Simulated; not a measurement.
# ZrSeS monolayer, Janus: optical mode 2 E to A' single part against strain, fitted and tested on a withheld row

System: ZrSeS monolayer, Janus, 1 Zr, 1 S and 1 Se in the cell. From the study “ZrSeS monolayer, Janus: modes against uniaxial strain along a, the zigzag direction, with the width clamped”.

Method: DFT PBEsol, scalar-relativistic, plane waves, PAW; PAW set soft_1. Settings shared by all rows: cutoff 420 eV. The width is clamped, so the contraction across the strain that a free sheet shows is left out. These are harmonic frequencies at zero temperature: anharmonic shifts, linewidths and thermal expansion are left out. The starting cell was built on a prototype and not taken from a measurement. The PAW files were made for PBE; the program adapts parts of them to the functional of the run, but their partial waves stay those of PBE, an approximation that was not tested in this session. Only the zone centre was solved, so an instability at another wavevector cannot show here. In a sheet the LO-TO splitting vanishes at the zone centre, so no such term is missing here.

Optical modes are counted from below at rest and tracked from member to member by their patterns, and modes that stay within 0.3 cm⁻¹ of each other stand once; the cell is clamped and the atoms are relaxed.

The table, with one value held back:

```tsv
strain (%)	optical mode 2 E to A' single part (cm⁻¹)
-3	114.88
-2	115.53
-1	116.16
0	116.59
1	116.94
2	?
3	117.20
4	117.10
5	116.82
```

**Question.** What optical mode 2 E to A' single part should the row at strain = 2 % hold? Fit a suitable law to the other rows.

**Law.** A mode that keeps its pattern shifts smoothly with strain, linearly at first; a cubic holds the slope and its change. In symbols, ω = c0 + c1 x + c2 x² + c3 x³, x in %, with optical mode 2 E to A' single part in cm⁻¹.

**Fit.** Least squares on 8 rows gives c0 = 116.599, c1 = 0.40592, c2 = -0.062436 and c3 = -0.0019788.

```tsv
strain (%)	computed	fit	computed − fit
-3	114.88	114.873	0.007
-2	115.53	115.553	-0.023
-1	116.16	116.133	0.027
0	116.59	116.599	-0.009
1	116.94	116.941	-0.001
3	117.20	117.201	-0.001
4	117.10	117.097	0.003
5	116.82	116.820	0.000
```

At zero strain the mode shifts by 0.406 cm⁻¹, or 0.348 %, for each percent of strain.

**Prediction.** At strain = 2 % the law predicts 117.145 cm⁻¹. The computed value is 117.17 cm⁻¹, 0.025 above the prediction (under 0.1 % of it). The row lies between fitted rows, so this is an interpolation. The miss is 1.8 times the rms residual of the fit, 0.013.

Wall times in the study that this comes from, which may hold more runs than are used here (PBEsol, ZrSeS, 3 atoms, cutoff 420 eV), all on 4 threads of Arm Neoverse V1, shared host:

| run | k-mesh | runs | wall time |
| --- | --- | --- | --- |
| cell relaxation | 6×6×1 | 1 | 12 s |
| cell relaxation | 9×9×1 | 1 | 21 s |
| cell relaxation | 12×12×1 | 2 | 12 to 26 s each |
| DFPT phonons | 12×12×1 | 9 | 83 s to 2.2 min each |
| relaxation of atoms | 12×12×1 | 8 | 47 to 56 s each |

[Logs are printed without paths, hosts, clocks, repeated set-up lines and the standing remarks that a program may print on its own settings, such as how far it seeks lower states.]

[Hosts, paths, dates, database ids (printed as entryN), source tags and the programs' standing remarks are cut or masked in the printed files.]
